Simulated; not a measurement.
Computed results, one entry a study.

SiS2 (model cell, started as fluorite): the cell at rest. Symmetry: Fm-3m, No. 225, cubic system. Conventional cell: a = 5.840 Å, b = 5.840 Å, c = 5.840 Å, α = 90.00°, β = 90.00°, γ = 90.00°. Nearest to Si lie 8 S at 2.53 Å. S has 4 Si at 2.53 Å nearest. Farther neighbours and most contacts between anions are not listed. The calculation used DFT PBEsol, scalar-relativistic, plane waves, PAW, with cutoff 420 eV, 12×12×12 k-mesh, Methfessel-Paxton occupations, smearing width 0.15 eV in one of its runs. The space group after relaxation (within 0.01 Å) is Fm-3m and the lattice constant a is 5.840 Å. The lattice constant b is 5.840 Å and the lattice constant c is 5.840 Å. The volume per atom is 16.6 Å³. It took 4 runs, 2.8 s in all on 4 threads of AMD EPYC 9R45, shared host (the runs of this entry). The forces vanish by symmetry and the pressure is -0.002 GPa, within the tolerances set. The cell now holds 16.60 Å³/atom. The relaxation keeps the symmetry of its start, so it says nothing on stability against lower symmetry. The structure was built from a prototype and need not be the compound's stable phase. The starting cell was built on a prototype and not taken from a measurement, so the phase need not exist.

```
Si S
1.0
     0.00000    2.92010    2.92010
     2.92010    0.00000    2.92010
     2.92010    2.92010    0.00000
Si S
1 2
Direct
  0.00000 0.00000 0.00000
  0.25000 0.25000 0.25000
  0.75000 0.75000 0.75000
```

[Logs are printed without paths, hosts, clocks, repeated set-up lines and the standing remarks that a program may print on its own settings, such as how far it seeks lower states.]

[Hosts, paths, dates, database ids (printed as entryN), source tags and the programs' standing remarks are cut or masked in the printed files.]
